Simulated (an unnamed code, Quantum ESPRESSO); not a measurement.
# Evanescent states of KTaO3, cubic perovskite type, lattice constant set to 3.851 Å, part 4 of 4

Aim: how fast states decay in the gap of KTaO3, cubic perovskite type, lattice constant set to 3.851 Å.

Quantum ESPRESSO 7.5; plane-wave DFT, LDA, JTH PAW pseudopotentials; cross-check by the unnamed code with PAW datasets.

So far. Step 2 (Ground state): The run needed 14 iterations to bring the estimated error under 1e-09 Ry. Step 5 (Complex band structure, with kind = 1): The message: “do_cond (5010): reading inputcond namelist”. The namelist reader stops at a key that the namelist doesn't hold; the line has to be put right or, where the proper key already stands in the input, deleted.

**6. The same in the unnamed code**

As a check, the same structure is run in the unnamed code.

Level of this step: plane-wave DFT, LDA, unnamed-code PAW (unnamed code).

File input.yaml:

```yaml
crystal:
  lattice:
    - [3.851, 0.0, 0.0]
    - [0.0, 3.851, 0.0]
    - [0.0, 0.0, 3.851]
  atoms:
    - { symbol: K, position: [0.0, 0.0, 0.0] }
    - { symbol: O, position: [0.5, 0.5, 0.0] }
    - { symbol: Ta, position: [0.5, 0.5, 0.5] }
    - { symbol: O, position: [0.5, 0.0, 0.5] }
    - { symbol: O, position: [0.0, 0.5, 0.5] }
kpoints:
  mp_grid: { grid: [6, 6, 6] }
hamiltonian:
  xc: lda
scf:
  occupations: { method: fixed }
  convergence: { dr2_threshold: 1.0e-09 }
output:
  transmission:
    leads: [[0, 0]]
    kpoints: [[0, 0], [0.5, 0], [0.5, 0.5], [0.25, 0]]
    e_range: [-2.04, 4.93]
    de: 0.17
```

The run is started by

```bash
> dft run input.yaml --threads 2 --pin off --max-ram 4096MiB --backend cpu --events-out ev --progress --plain --runs-dir out
```

Numbers of over 12 decimals in the logs are rounded to 6 here.

Output:

```text
Engine: dft, x86_64-unknown-linux-gnu
Pseudopotentials: kind: paw
Pseudopotential: K, paw, valence charge 9, recommended cutoff 420 eV (normal), K.paw
Pseudopotential: O, paw, valence charge 6, recommended cutoff 420 eV (normal), O.paw
Pseudopotential: Ta, paw, valence charge 13, recommended cutoff 420 eV (normal), Ta.paw
Functional definition: SPW92
  exchange = slater_x
  correlation = pw_c
Crystal: 5 atoms, lattice volume = 57.111 Å³
Basis set: ecut = 420 eV, 1141 PW (Γ)
Bands: 25, of which v1, the nominal top of the filled ones, is band 20 counted from 1 (19 counted from 0)
Symmetry: 48 space group operations
Space group: Pm-3m (ITA 221), of the structure as read, at distance tolerance 3.9e-5 Å
k-points: 20 of 216
Non-local potential: K, projectors of the file, l = 0: 3, l = 1: 2, l = 2: 2
Non-local potential: O, projectors of the file, l = 0: 2, l = 1: 2, l = 2: 1
Non-local potential: Ta, projectors of the file, l = 0: 3, l = 1: 2, l = 2: 2, l = 3: 1
PAW form: soft (Blöchl's): semilocal exchange-correlation on the pseudo side does not see the compensation charge
PAW frozen core: K, regenerated for the run's functional, and the local potential with it (the file was generated under x = pbe(κ = 0.804, μ = 0.219515), c = pbe(β = 0.066725))
PAW frozen core: O, regenerated for the run's functional, and the local potential with it (the file was generated under x = pbe(κ = 0.804, μ = 0.219515), c = pbe(β = 0.066725))
PAW frozen core: Ta, regenerated for the run's functional, and the local potential with it (the file was generated under x = pbe(κ = 0.804, μ = 0.219515), c = pbe(β = 0.066725))
PAW one-centre angular grid: K, 110 points (default); XC on 64 Gauss nodes
PAW one-centre angular grid: O, 110 points (default); XC on 64 Gauss nodes
PAW one-centre angular grid: Ta, 590 points (default); XC on 64 Gauss nodes
Initial density: superposition of atomic densities (neutral atoms: chi_scale 0, normalization atom), corrected by the library's trained network
Initial wavefunctions: pseudopotential atomic-orbital guess
Functional: x = slater, c = lda
SCF iter   1: F=—  HF=-12850.801922 eV  |F-HF|=—  |Δ(HF+E_count)|=         —  Δρ=1.93e-2  dr2=1.91e-1  ethr=1.77e-3  ⟨swp⟩=4.8  Hψ=2140  notcnv=0  defer=50
preconditioner: auto → Resta (q_TF=auto, 2.571 Å⁻¹)  ε∞=4.4  [insulator: Δε(μ)=1.957 eV  Ē_g=15.020 eV  n_scr=18 (ndim 8)  ℏωp=27.8 eV  f_vac=0.007  ε∞_Penn≈4.4]
SCF iter   2: F=—  HF=-12850.756556 eV  |F-HF|=—  |Δ(HF+E_count)|=   4.54e-2  Δρ=5.89e-3  dr2=8.26e-3  ethr=4.77e-4  ⟨swp⟩=2.1  Hψ=886  notcnv=0  defer=50
SCF iter   3: F=—  HF=-12850.754256 eV  |F-HF|=—  |Δ(HF+E_count)|=   2.30e-3  Δρ=2.53e-3  dr2=1.80e-3  ethr=2.07e-5  ⟨swp⟩=2.0  Hψ=818  notcnv=0  defer=53
SCF iter   4: F=—  HF=-12850.753760 eV  |F-HF|=—  |Δ(HF+E_count)|=   4.96e-4  Δρ=4.23e-4  dr2=5.75e-5  ethr=4.50e-6  ⟨swp⟩=2.0  Hψ=574  notcnv=0  defer=51
SCF iter   5: F=—  HF=-12850.753754 eV  |F-HF|=—  |Δ(HF+E_count)|=   6.02e-6  Δρ=4.23e-5  dr2=9.30e-7  ethr=1.44e-7  ⟨swp⟩=2.5  Hψ=617  notcnv=0  defer=21
SCF iter   6: F=—  HF=-12850.753756 eV  |F-HF|=—  |Δ(HF+E_count)|=   2.76e-6  Δρ=6.99e-6  dr2=3.21e-8  ethr=2.32e-9  ⟨swp⟩=2.2  Hψ=785  notcnv=0  defer=20
SCF iter   7: F=—  HF=-12850.753756 eV  |F-HF|=—  |Δ(HF+E_count)|=   1.01e-8  Δρ=1.53e-6  dr2=1.12e-9  ethr=8.02e-11  ⟨swp⟩=2.2  Hψ=688  notcnv=0  defer=20
SCF iter   8: F=-12850.753756 eV  HF=-12850.753756 eV  |F-HF|=0.00e0  |Δ(HF+E_count)|=  1.95e-10  Δρ=2.24e-7  dr2=1.43e-11  ethr=2.50e-12  ⟨swp⟩=7.8  Hψ=1673  notcnv=0
SCF 1 converged in 8 iterations: F = -12850.753756 eV  dr2 = 1.43e-11
  greatest PAW one-centre occupation: 1.000 electrons in one spin orbital (limit 2), on the Ta atom at site 2 (counted from 0), in its partial waves of l = 0
transmission: 6 of 24 steps passed
transmission: 12 of 24 steps passed
transmission: 18 of 24 steps passed
transmission: 24 of 24 steps passed
SCF converged after 8 iterations
Free energy (F): -12850.753756 eV
Harris-Foulkes:  -12850.753756 eV  (|F-HF|=0.00e0)
Internal energy: -12850.753756 eV  (E = F + TS)
E sigma→0 (E₀):  -12850.753756 eV
Fermi energy:    9.919179 eV
--- Per-component energies (eV) ---
  E_band       = -203.118142
  E_kinetic    = 1154.557728
  E_local      = -2098.595148  (includes V_loc(G=0)·N_el)
  E_nonlocal   = 187.386849
  E_hartree    = 733.925487
  E_xc         = -571.177511
  E_vxc        = -652.253017  (∫ρ·V_xc dr)
  E_paw        = -9335.739125  (= ΣΔE_a)
  E_vpaw       = -262.073000  (= ΣTr[D̂ρ^β])
  E_aug_tail   = 0.007539  (compensation charges beyond the density's cutoff)
  E_ewald      = -2921.926741
  E_core_change = 0.807167  (= ΣΔE_core)
  E_smearing   = -0.000000  (= −TS)
  E_closure    = 0.000000  (closes the sum)
  Σ components = -12850.753756   (vs F -12850.753756, Δ=0.00e0)
--- Band table (eV; the first three rows and the last of 20) ---
  k-point 0: bands = [... 16 lower, 8.6802, 9.3945, 9.3945, 9.3945, 12.1968, 12.1968, 12.1968, 17.1655, ... 1 higher]
  k-point 1: bands = [... 16 lower, 8.5188, 8.5570, 9.2692, 9.2692, 12.2496, 13.1372, 13.1372, 17.6795, ... 1 higher]
  k-point 2: bands = [... 16 lower, 7.7840, 8.2207, 9.1770, 9.1770, 12.3598, 14.7696, 14.7696, 18.0765, ... 1 higher]
  k-point 19: bands = [... 16 lower, 5.6790, 9.9192, 9.9192, 9.9192, 17.3420, 17.3420, 17.3420, 18.9566, ... 1 higher]
--- Transmission ---
  basis      : 137 plane waves across, 6 finite elements along
  points     : 4, as listed
  energies   : 42 from -2.040000 to 4.930000 eV about the Fermi level, 0.170000 eV apart; the leads are filled to 1.138827 eV, and channels, transmission and decay are at 1.190000 eV
  crystal 0  : K1O3Ta1, at the sites [0, 0], period 3.8510 Å: whole cells are its period
    offset         : up to 0.0000 Å between an atom of the period and one for which it stands
    channels       : 0.000000e0 a spin
    conductance    : none, the energies end too early or step too widely for 300 K: set another output.transmission.e_range or a lower de, or, where they end at an eighth of basis.ecutwfc, a higher one
    slowest decay  : 0.2235 /Å at (0.0000, 0.0000)
```

Elapsed: 19 s, on 2 threads of Intel Xeon Platinum 8488C (Sapphire Rapids), shared host; peak memory 0.48 GiB; 24 s of CPU time.

Numbers from this step:

```
free energy                                      : -12850.7538 eV
gap by band count                                : 2.278 eV
symmetry operations                              : 48
slowest decay at the grid energy nearest mid-gap : 0.2235 Å⁻¹
peak of the smallest κ at the zone centre        : 0.2392 Å⁻¹
peak of the smallest κ at (1/2, 0)               : 0.2593 Å⁻¹
peak of the smallest κ at (1/4, 0)               : 0.2520 Å⁻¹
valence top, on the run's zero                   : 9.919 eV
```

K across = (0, 0) in the cell's reciprocal vectors; values within 0.0025 1/Å of each other count once, columns are sorted by size at each energy, a dash where no further value was kept. The Im kz of the slowest decaying states by energy, zero at the highest filled level of the SCF mesh:

| energy (eV) | decay 1 (Å⁻¹) | decay 2 (Å⁻¹) | decay 3 (Å⁻¹) |
| --- | --- | --- | --- |
| -2.04 | 0.194 | 0.304 | 0.488 |
| -1.70 | 0.296 | 0.717 | 1.06 |
| -1.36 | 0.374 | 1.04 | 1.05 |
| -1.02 | 0.176 | 0.279 | 0.435 |
| -0.68 | 0.363 | 0.408 | 0.481 |
| -0.34 | 0.103 | 0.177 | 0.481 |
| 0.00 | 0.164 | 0.227 | 0.530 |
| 0.34 | 0.202 | 0.242 | 0.564 |
| 0.68 | 0.229 | 0.243 | 0.582 |
| 1.02 | 0.233 | 0.249 | 0.594 |
| 1.36 | 0.212 | 0.265 | 0.601 |
| 1.53 | 0.196 | 0.272 | 0.604 |
| 1.87 | 0.152 | 0.284 | 0.607 |
| 2.21 | 0.0648 | 0.284 | 0.292 |
| 2.55 | 0.234 | 0.299 | 0.604 |
| 2.89 | 0.304 | 0.535 | 0.598 |
| 3.23 | 0.306 | 0.590 | 0.623 |
| 3.57 | 0.307 | 0.579 | 0.614 |
| 3.91 | 0.307 | 0.565 | 0.603 |
| 4.25 | 0.304 | 0.548 | 0.590 |
| 4.59 | 0.300 | 0.528 | 0.573 |
| 4.93 | 0.294 | 0.505 | 0.553 |

K across = (0, 0) in the cell's reciprocal vectors. Re kz of states that move upwards against energy, zero at the highest filled level of the SCF mesh:

| energy (eV) | channel 1 (Å⁻¹) | channel 2 (Å⁻¹) | channel 3 (Å⁻¹) | channel 4 (Å⁻¹) |
| --- | --- | --- | --- | --- |
| -2.04 | -0.495 | -0.429 | -0.429 | - |
| -1.70 | -0.544 | -0.365 | -0.283 | -0.283 |
| -1.36 | -0.271 | -0.230 | -0.133 | -0.133 |
| -1.02 | -0.190 | - | - | - |
| -0.68 | -0.336 | -0.336 | -0.0987 | - |
| -0.34 | - | - | - | - |
| 0.00 | - | - | - | - |
| 0.34 | - | - | - | - |
| 0.68 | - | - | - | - |
| 1.02 | - | - | - | - |
| 1.36 | - | - | - | - |
| 1.87 | - | - | - | - |
| 2.21 | - | - | - | - |
| 2.55 | 0.136 | 0.136 | - | - |
| 2.89 | 0.212 | 0.212 | - | - |
| 3.23 | 0.274 | 0.274 | - | - |
| 3.57 | 0.331 | 0.331 | - | - |
| 3.91 | 0.386 | 0.386 | - | - |
| 4.25 | 0.441 | 0.441 | - | - |
| 4.59 | 0.498 | 0.498 | - | - |
| 4.93 | 0.559 | 0.559 | - | - |

K across = (1/2, 0) in the cell's reciprocal vectors; values within 0.0025 1/Å of each other count once, columns are sorted by size at each energy, a dash where no further value was kept. The Im kz of the slowest decaying states by energy, zero at the highest filled level of the SCF mesh:

| energy (eV) | decay 1 (Å⁻¹) | decay 2 (Å⁻¹) | decay 3 (Å⁻¹) |
| --- | --- | --- | --- |
| -2.04 | 0.166 | 0.318 | 0.348 |
| -1.87 | 0.0543 | 0.296 | 0.481 |
| -1.70 | 0.238 | 0.640 | 0.758 |
| -1.53 | 0.100 | 0.195 | 0.666 |
| -1.36 | 0.300 | 0.477 | 0.689 |
| -1.02 | 0.469 | 0.680 | 0.727 |
| -0.85 | 0.524 | 0.743 | 0.746 |
| -0.68 | 0.0769 | 0.116 | 0.569 |
| -0.51 | 0.125 | 0.179 | 0.608 |
| -0.34 | 0.156 | 0.214 | 0.642 |
| -0.17 | 0.179 | 0.235 | 0.672 |
| 0.00 | 0.134 | 0.198 | 0.250 |
| 0.17 | 0.214 | 0.259 | 0.284 |
| 0.34 | 0.227 | 0.264 | 0.404 |
| 0.68 | 0.250 | 0.266 | 0.584 |
| 0.85 | 0.259 | 0.263 | 0.595 |
| 1.02 | 0.257 | 0.268 | 0.604 |
| 1.19 | 0.250 | 0.275 | 0.610 |
| 1.36 | 0.240 | 0.282 | 0.615 |
| 1.53 | 0.227 | 0.288 | 0.618 |
| 1.70 | 0.211 | 0.294 | 0.620 |
| 1.87 | 0.192 | 0.298 | 0.620 |
| 2.04 | 0.167 | 0.303 | 0.620 |
| 2.21 | 0.136 | 0.307 | 0.619 |
| 2.55 | 0.313 | 0.614 | 0.855 |
| 2.72 | 0.315 | 0.610 | 0.854 |
| 2.89 | 0.317 | 0.605 | 0.853 |
| 3.06 | 0.319 | 0.600 | 0.852 |
| 3.23 | 0.320 | 0.594 | 0.850 |
| 3.40 | 0.321 | 0.586 | 0.848 |
| 3.57 | 0.322 | 0.578 | 0.846 |
| 3.74 | 0.322 | 0.569 | 0.843 |
| 3.91 | 0.321 | 0.559 | 0.840 |
| 4.25 | 0.320 | 0.535 | 0.832 |
| 4.42 | 0.318 | 0.521 | 0.827 |
| 4.59 | 0.317 | 0.505 | 0.822 |
| 4.76 | 0.314 | 0.488 | 0.817 |
| 4.93 | 0.312 | 0.467 | 0.812 |

K across = (1/2, 1/2) in the cell's reciprocal vectors; values within 0.0025 1/Å of each other count once, columns are sorted by size at each energy, a dash where no further value was kept. The Im kz of the slowest decaying states by energy, zero at the highest filled level of the SCF mesh:

| energy (eV) | decay 1 (Å⁻¹) | decay 2 (Å⁻¹) | decay 3 (Å⁻¹) |
| --- | --- | --- | --- |
| -2.04 | 0.197 | 0.649 | 1.25 |
| -1.87 | 0.169 | 0.665 | 1.25 |
| -1.53 | 0.694 | 1.25 | 1.30 |
| -1.36 | 0.0187 | 0.707 | 1.25 |
| -1.02 | 0.127 | 0.731 | 1.18 |
| -0.85 | 0.153 | 0.742 | 1.12 |
| -0.68 | 0.174 | 0.751 | 1.05 |
| -0.34 | 0.208 | 0.769 | 0.842 |
| -0.17 | 0.222 | 0.626 | 0.778 |
| 0.00 | 0.0181 | 0.0800 | 0.235 |
| 0.17 | 0.201 | 0.246 | 0.692 |
| 0.34 | 0.256 | 0.281 | 0.798 |
| 0.68 | 0.273 | 0.392 | 0.810 |
| 0.85 | 0.281 | 0.435 | 0.815 |
| 1.02 | 0.288 | 0.474 | 0.819 |
| 1.36 | 0.300 | 0.543 | 0.827 |
| 1.53 | 0.305 | 0.574 | 0.830 |
| 1.87 | 0.315 | 0.630 | 0.836 |
| 2.04 | 0.318 | 0.655 | 0.838 |
| 2.21 | 0.322 | 0.679 | 0.839 |
| 2.55 | 0.328 | 0.722 | 0.841 |
| 2.72 | 0.330 | 0.740 | 0.841 |
| 3.06 | 0.334 | 0.772 | 0.841 |
| 3.23 | 0.335 | 0.784 | 0.840 |
| 3.57 | 0.336 | 0.805 | 0.838 |
| 3.74 | 0.337 | 0.796 | 0.812 |
| 3.91 | 0.337 | 0.735 | 0.818 |
| 4.25 | 0.336 | 0.639 | 0.825 |
| 4.42 | 0.335 | 0.594 | 0.824 |
| 4.76 | 0.332 | 0.503 | 0.816 |
| 4.93 | 0.330 | 0.455 | 0.811 |

K across = (1/4, 0) in the cell's reciprocal vectors; values within 0.0025 1/Å of each other count once, columns are sorted by size at each energy, a dash where no further value was kept. The Im kz of the slowest decaying states by energy, zero at the highest filled level of the SCF mesh:

| energy (eV) | decay 1 (Å⁻¹) | decay 2 (Å⁻¹) | decay 3 (Å⁻¹) |
| --- | --- | --- | --- |
| -2.04 | 0.148 | 0.374 | 0.539 |
| -1.70 | 0.115 | 0.222 | 0.299 |
| -1.36 | 0.321 | 0.527 | 0.668 |
| -1.02 | 0.503 | 0.581 | 0.656 |
| -0.68 | 0.0423 | 0.0644 | 0.383 |
| -0.34 | 0.146 | 0.199 | 0.382 |
| 0.00 | 0.192 | 0.239 | 0.447 |
| 0.34 | 0.223 | 0.254 | 0.481 |
| 0.68 | 0.247 | 0.255 | 0.500 |
| 1.02 | 0.246 | 0.266 | 0.511 |
| 1.36 | 0.227 | 0.281 | 0.515 |
| 1.53 | 0.213 | 0.287 | 0.515 |
| 1.87 | 0.173 | 0.298 | 0.511 |
| 2.21 | 0.105 | 0.307 | 0.502 |
| 2.55 | 0.315 | 0.487 | 0.819 |
| 2.89 | 0.322 | 0.467 | 0.820 |
| 3.23 | 0.337 | 0.435 | 0.820 |
| 3.57 | 0.312 | 0.510 | 0.794 |
| 3.91 | 0.168 | 0.300 | 0.449 |
| 4.25 | 0.299 | 0.307 | 0.554 |
| 4.59 | 0.306 | 0.559 | 0.608 |
| 4.93 | 0.303 | 0.557 | 0.719 |

**7. The arithmetic**

T falls as exp(−2κd). With κ = 0.223 1/Å, 10 Å of barrier pass exp(−2 × 0.223 × 10) = 0.012 of that channel, interfaces aside.

**8. Results**

| Quantity | Value |
| --- | --- |
| gap on the SCF mesh | 2.22 eV |
| smallest κ at mid-gap among the four k points, at the zone centre | 0.223 Å⁻¹ |
| peak of the smallest κ in the stop band at the zone centre | 0.236 Å⁻¹ |
| peak of the smallest κ in the stop band at (1/2, 0) | 0.259 Å⁻¹ |
| peak of the smallest κ in the stop band at (1/4, 0) | 0.248 Å⁻¹ |
| energy of the peak at the zone centre, over the highest filled level | 0.85 eV |
| peak at the zone centre by the unnamed code | 0.239 Å⁻¹ |

With a gap of 2.22 eV on the mesh, the smallest κ at mid-gap among the four k points, at the zone centre is 0.223 Å⁻¹ (LDA, JTH PAW). For a barrier with the Fermi level at mid-gap the slowest state found, at the zone centre, loses a factor of ten in probability every 5.2 Å or so. Stop bands away from the zone centre are mostly wider than the gap, so their peaks can lie above the conduction bottom. At the zone centre pwcond's peak is 0.236 and the unnamed code's 0.239 1/Å, 1 % apart. A semilocal gap is too small, often by a third to a half and by more in narrow-gap crystals, so real barriers decay faster. Spin-orbit coupling is left out; depending on the atoms that carry the levels of interest, it can split and shift them by tenths of an eV to an eV or more.

[Logs are printed without paths, hosts, clocks, repeated set-up lines and the standing remarks that a program may print on its own settings, such as how far it seeks lower states.]

[Hosts, paths, dates, database ids (printed as entryN), source tags and the programs' standing remarks are cut or masked in the printed files.]

[Maps of the electrostatic potential energy from the unnamed code leave out the sawtooth potential of an applied field or a dipole correction, so their vacuum need not be flat; planar profiles and work functions include it.]
